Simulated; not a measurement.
Entries from a set of simulations; values are calculated unless marked as measured.

```
! title: The perfect Au wire along [110], 4 atoms a period
! method: DFT PBE, plane waves, PAW; relaxation of a wire's period; PAW set soft_1 (and 1 further level or step)
! program: unnamed code
! settings of one run: cutoff 420 eV, 1×1×28 k-mesh, Fermi-Dirac occupations, smearing width 0.05 eV, PAW set soft 1
! cost: 2 runs, 32 s in all on 4 threads of Arm Neoverse V1, shared host (the runs of this entry)
! notes: Values taken over the cell’s volume include its vacuum. Spin-orbit coupling is left out.
! cell length, PBE: 2.723 Å
! ballistic conductance by band crossings, a lower bound, PBE: 3 G₀
CELL_PARAMETERS angstrom
10.96000 0.00000 0.00000
0.00000 9.74200 0.00000
0.00000 0.00000 2.72253
ATOMIC_POSITIONS crystal
Au 0.33699 0.49998 0.00000
Au 0.66301 0.49998 0.00000
Au 0.50000 0.32067 0.50000
Au 0.50000 0.67929 0.50000
```

[Logs are printed without paths, hosts, clocks, repeated set-up lines and the standing remarks that a program may print on its own settings, such as how far it seeks lower states.]

[Hosts, paths, dates, database ids (printed as entryN), source tags and the programs' standing remarks are cut or masked in the printed files.]
